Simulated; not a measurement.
# Stack of 1T-MgBr2 under alpha-Ga2Se3 ferroelectric layer, shifted by a third of the diagonal in a perpendicular field, part 3 of 3

What dipole does a perpendicular field induce in the stack of 1T-MgBr2 under alpha-Ga2Se3 ferroelectric layer, shifted by a third of the diagonal, and does the gap follow? A positive field points along +c.

Plane-wave DFT, PBEsol-D3(BJ), built-in PAW.

So far, gap along the path (eV): step 3 (single point, field 0, start network) 1.09; step 5 (field -0.05 V/Å) 1.10; step 6 (field 0.1 V/Å) 1.06; step 7 (field 0.2 V/Å) 1.03; step 8 (field 0.3 V/Å) 0.989.

## 9. Response, atoms held

This step: plane-wave DFT, PBEsol-D3(BJ), built-in PAW; response to a field along the normal, atoms held.

The dipoles give the slope, and the difference of two potentials shows where the field is screened.

This step gave:

* equivalent conductor thickness p/(ε₀AE): 12.67 Å
* distance between the outer atoms: 12.98 Å

Dipole of the cell against applied field:

```csv
applied field (V/Å),dipole of the cell (e·Å)
-0.050,-0.127
0.000,-0.0843
0.050,-0.0419
0.100,5.2e-4
0.200,0.0854
0.300,0.170
```

Local field over the applied field, running mean. From the potentials at -0.05 and 0.05 V/Å; running mean over 2.5 Å. Table of local field over applied field by z:

z (Å), local field over applied field and a bar:
```
        5      0.998 ##############################
        6      0.977 #############################
        7      0.835 #########################
        8      0.511 ###############
        9      0.244 ######
       10      0.221 ######
       11      0.219 #####
       12      0.226 ######
       13      0.427 ############
       14      0.523 ###############
       15      0.323 #########
       16      0.106 ##
       17      0.087 #
       18      0.089 #
       19      0.045 
       20      0.047 
       21      0.066 #
       22      0.155 ###
       23      0.466 #############
       24      0.803 ########################
       25      0.967 #############################
       26      0.996 ##############################
```

The induced electron density oscillates, so the rows of the table below give means over windows of 1 Å about each position, cut where the curve ends. Its maxima inside the range that stand out by 2 % of the span (Å: e/Å³ per V/Å): 8.0: 0.00373, 11.0: 0.00227, 14.8: 0.00336, 17.8: 9.7e-4, 19.1: 8.2e-4, 20.9: 0.00103. Its minima: 9.9: -0.00226, 12.9: -0.00344, 16.9: -0.00147, 18.5: 1.2e-4, 19.9: -0.00154, 22.9: -0.00358.

Electrons, planar mean, per unit field. Table of induced electron density by z; means over each step:

z (Å), induced electron density (e/Å³ per V/Å) and a bar from the least value:
```
        5    0.00001 ###############
        6    0.00012 ###############
        7    0.00105 ####################
        8    0.00312 ##############################
        9    0.00066 ##################
       10   -0.00148 ########
       11    0.00147 ######################
       12   -0.00046 #############
       13   -0.00276 ##
       14    0.00084 ###################
       15    0.00248 ###########################
       16    0.00035 #################
       17   -0.00081 ###########
       18    0.00064 ##################
       19    0.00043 #################
       20   -0.00082 ###########
       21    0.00062 ##################
       22   -0.00092 ##########
       23   -0.00307 
       24   -0.00126 #########
       25   -0.00018 ##############
       26   -0.00002 ###############
```

The smaller of the gaps on the path and on the k-mesh, counted as 0 under 0.03 eV. The gap by applied field:

```csv
applied field (V/Å),gap (eV)
-0.050,1.10
0.000,1.09
0.050,1.07
0.100,1.06
0.200,1.03
0.300,0.989
```

By hand: between -0.05 and 0.05 V/Å the dipole changes by 0.08479 e·Å, a slope of 0.8479 e·Å²/V. A perfect conductor of thickness t has p = ε₀AEt, so t = 180.95 × 0.8479 / 12.107 = 12.67 Å (e/ε₀ = 180.95 V·Å, A in Å²).

The induced dipole is that of a conductor 12.67 Å thick.

## 10. A changed input: scf.eigensolver.kind = "davidson"

This step: plane-wave DFT, PBEsol-D3(BJ), built-in PAW.

A run with a changed input: it repeats the earlier run at 0.05 V/Å with scf.eigensolver.kind to davidson.

The input, input.yaml:

```yaml
crystal:
  lattice:
    - [3.7389049457, 0.0, 0.0]
    - [-1.8694524729, 3.2379866653, 0.0]
    - [0.0, 0.0, 30.9809373096]
  atoms:
    - { symbol: Br, position: [0.6666666667, 0.3333333333, 0.2905012173] }
    - { symbol: Mg, position: [0.0, 0.0, 0.3397389307] }
    - { symbol: Br, position: [0.3333333333, 0.6666666667, 0.3888677448] }
    - { symbol: Se, position: [0.3333333333, 0.6666666667, 0.506749244] }
    - { symbol: Ga, position: [0.6666666667, 0.3333333333, 0.5437683472] }
    - { symbol: Se, position: [0.6666666667, 0.3333333333, 0.6186569782] }
    - { symbol: Ga, position: [0.0, 0.0, 0.6692252637] }
    - { symbol: Se, position: [0.3333333333, 0.6666666667, 0.7094987827] }
kpoints:
  mp_grid: { grid: [12, 12, 1] }
  band_path:
    path: [[0, 0, 0], [0.5, 0, 0], [0.33333333, 0.33333333, 0], [0, 0, 0]]
    npoints: 16
hamiltonian:
  xc: pbesol
  dispersion: d3bj
scf:
  occupations: { method: fermi_dirac, width: 0.05 }
  convergence: { dr2_threshold: 1.0e-10 }
  eigensolver: { kind: davidson }
efield:
  axis: 3
  dipole_correction: true
  ramp_position: 0.97
  ramp_width: 0.06
  amplitude: 0.05
output:
  write_potential: true
  write_density: true
  volumetric_format: npy
```

Launch:

```console
dft run input.yaml --threads 4 --pin off --max-ram 6144MiB --backend cpu --events-out ev --progress --plain --runs-dir out
```

Numbers of over 12 decimals in the logs are rounded to 6 here.

The program printed:

```text
[...]
Crystal: 8 atoms, lattice volume = 375.071 Å³
Basis set: ecut = 420 eV, 7363 PW (Γ)
Bands: 59, of which v1, the nominal top of the filled ones, is band 49 counted from 1 (48 counted from 0)
Symmetry: 6 space group operations
[...]
k-points: 19 of 144 (time reversal used)
[...]
SCF iter  16: F=-31152.746740 eV  HF=-31152.746740 eV  |F-HF|=1.82e-11  |Δ(HF+E_count)|=  2.91e-11  Δρ=6.53e-8  dr2=4.62e-11  ethr=1.81e-12 (applied; sched 1.00e-12)  p=-0.042 e·Å  D=-2.02e-2 V/Å  ΔV_dip=0.63 eV  dr2_dipole=2.20e-12  V_vac-E_F(+/−)=5.74/3.69 eV  ⟨swp⟩=2.0  Hψ=2052  notcnv=0
SCF 1 converged in 16 iterations: F = -31152.746740 eV  dr2 = 4.62e-11
[...]
SCF converged after 16 iterations
Free energy (F): -31152.746740 eV
[...]
Internal energy: -31152.746738 eV  (E = F + TS)
E sigma→0 (E₀):  -31152.746739 eV
Entropy (-TS):   -0.000002 eV (-0.000 meV/atom)
Fermi energy:    1.512670 eV
Dipole field:    D = -0.020206 V/Å  (p = -0.041882 e·Å, saw-weighted, corrected)
Work function:   not extracted (applied field tilts the vacuum); planar V_es + V_field profile in the machine report
[...]
--- Band table (eV; the first three rows and the last of 19) ---
  k-point 0: bands = [... 45 lower, 0.5876, 0.5876, 0.7312, 0.7312, 2.0225, 3.1150, 3.3708, 4.3665, ... 6 higher]
  k-point 1: bands = [... 45 lower, -0.0854, 0.2582, 0.4820, 0.9003, 2.4948, 3.5352, 3.6614, 4.6820, ... 6 higher]
  k-point 2: bands = [... 45 lower, -0.4539, -0.2029, -0.0635, 0.9450, 2.9944, 3.7362, 4.2298, 4.6771, ... 6 higher]
  k-point 18: bands = [... 45 lower, -2.1270, -1.5970, -1.2202, 0.3366, 2.7904, 3.4080, 4.6114, 5.1074, ... 6 higher]
```

Elapsed: 20 s, on 4 threads of AMD EPYC 9R14 (Zen 4), shared host; peak memory 1.2 GiB; 75 s of CPU time.

This step gave:

| Property | Result |
| --- | --- |
| dipole along the normal | -0.04188 e·Å |
| gap along the path | 1.075 eV |
| smallest direct gap along the path | 1.291 eV |
| gap, the smaller of path and mesh | 1.075 eV |

The electronic bands at the labelled points (eV, zero at the Fermi level of the run, which the smearing sets inside the gap):

```csv
point,band 46,band 47,band 48,band 49,band 50,band 51,band 52,band 53
Γ,-0.93,-0.93,-0.78,-0.78,0.51,1.60,1.86,2.85
halfway,-2.41,-2.16,-1.72,-0.65,1.25,1.92,2.81,3.11
M,-3.01,-2.82,-1.73,-0.90,0.55,0.91,1.97,2.35
halfway,-3.29,-3.10,-2.15,-1.23,1.27,1.59,2.81,3.08
K,-3.64,-3.11,-2.73,-1.18,1.28,1.90,3.10,3.59
halfway,-3.16,-1.96,-1.58,-1.32,1.75,2.43,3.23,3.47
Γ,-0.93,-0.93,-0.78,-0.78,0.51,1.60,1.86,2.85
```

```csv
quantity,this run,earlier run,difference
dipole along the normal (e·Å),-0.04188,-0.04188,6.6e-7
gap along the path (eV),1.075,1.075,-1.0e-6
smallest direct gap along the path (eV),1.291,1.291,-1.0e-6
```

Nothing in the table moves by 0.01 in its unit (for the dipole 0.5 % and 5e-5 e·Å).

## 11. A changed input: scf.lower_state_search = "light"

Another changed input: it repeats the earlier run at 0.05 V/Å with scf.lower_state_search to light.

input.yaml, as its differences from that of step 10:

```diff
@@ -25,3 +25,3 @@
   convergence: { dr2_threshold: 1.0e-10 }
-  eigensolver: { kind: davidson }
+  lower_state_search: light
 efield:
```

The program printed:

```text
[...]
Crystal: 8 atoms, lattice volume = 375.071 Å³
Basis set: ecut = 420 eV, 7363 PW (Γ)
Bands: 59, of which v1, the nominal top of the filled ones, is band 49 counted from 1 (48 counted from 0)
Symmetry: 6 space group operations
[...]
k-points: 19 of 144 (time reversal used)
[...]
SCF iter  16: F=-31152.746740 eV  HF=-31152.746740 eV  |F-HF|=5.09e-11  |Δ(HF+E_count)|=  3.27e-11  Δρ=4.90e-8  dr2=3.56e-11  ethr=1.00e-12  p=-0.042 e·Å  D=-2.02e-2 V/Å  ΔV_dip=0.63 eV  dr2_dipole=3.33e-12  V_vac-E_F(+/−)=5.74/3.69 eV  ⟨swp⟩=15.2  Hψ=3946  notcnv=0
SCF 1 converged in 16 iterations: F = -31152.746740 eV  dr2 = 3.56e-11
[...]
SCF converged after 16 iterations
Free energy (F): -31152.746740 eV
[...]
Internal energy: -31152.746738 eV  (E = F + TS)
E sigma→0 (E₀):  -31152.746739 eV
Entropy (-TS):   -0.000002 eV (-0.000 meV/atom)
Fermi energy:    1.512668 eV
Dipole field:    D = -0.020206 V/Å  (p = -0.041883 e·Å, saw-weighted, corrected)
Work function:   not extracted (applied field tilts the vacuum); planar V_es + V_field profile in the machine report
[...]
--- Band table (eV; the first three rows and the last of 19) ---
  k-point 0: bands = [... 45 lower, 0.5876, 0.5876, 0.7312, 0.7312, 2.0225, 3.1150, 3.3708, 4.3665, ... 6 higher]
  k-point 1: bands = [... 45 lower, -0.0854, 0.2582, 0.4820, 0.9003, 2.4948, 3.5352, 3.6614, 4.6820, ... 6 higher]
  k-point 2: bands = [... 45 lower, -0.4539, -0.2029, -0.0635, 0.9450, 2.9944, 3.7362, 4.2298, 4.6771, ... 6 higher]
  k-point 18: bands = [... 45 lower, -2.1270, -1.5970, -1.2202, 0.3366, 2.7904, 3.4079, 4.6114, 5.1074, ... 6 higher]
```

It took 17 s on 4 threads; peak memory 1.2 GiB.

The electronic bands at the labelled points (eV, zero at the Fermi level of the run, which the smearing sets inside the gap):

(Unchanged from step 10.)

```csv
quantity,this run,earlier run,difference
dipole along the normal (e·Å),-0.04188,-0.04188,0
gap along the path (eV),1.075,1.075,0
smallest direct gap along the path (eV),1.291,1.291,0
```

Nothing in the table moves by 0.01 in its unit (for the dipole 0.5 % and 5e-5 e·Å).

## 12. Outcome

- gap without field: 1.09 eV
- ionisation energy, upper face: 5.99 eV
- electron affinity, upper face: 4.90 eV
- step between the vacuum levels: 1.26 eV
- equivalent conductor thickness, atoms held: 12.7 Å

What this shows: The induced dipole equals that of a perfect conductor 12.67 Å thick, while the outer atoms lie 12.98 Å apart; an out-of-plane ε follows only once a thickness t is chosen, by 1 − 1/ε = 12.67 Å / t. The two faces differ: the vacuum level above lies 1.26 eV higher than the one below. The gap goes from 1.09 eV to 0.99 eV at 0.3 V/Å. Semilocal functionals give gaps that are too small, and excitons are not included. Spin-orbit coupling is left out. With this functional, D3(BJ) tends to leave the relaxed cell short of measured lattice constants, by some per cent.

[Logs are printed without paths, hosts, clocks, repeated set-up lines and the standing remarks that a program may print on its own settings, such as how far it seeks lower states.]

[Hosts, paths, dates, database ids (printed as entryN), source tags and the programs' standing remarks are cut or masked in the printed files.]

[Maps of the electrostatic potential energy from the program leave out the sawtooth potential of an applied field or a dipole correction, so their vacuum need not be flat; planar profiles and work functions include it.]
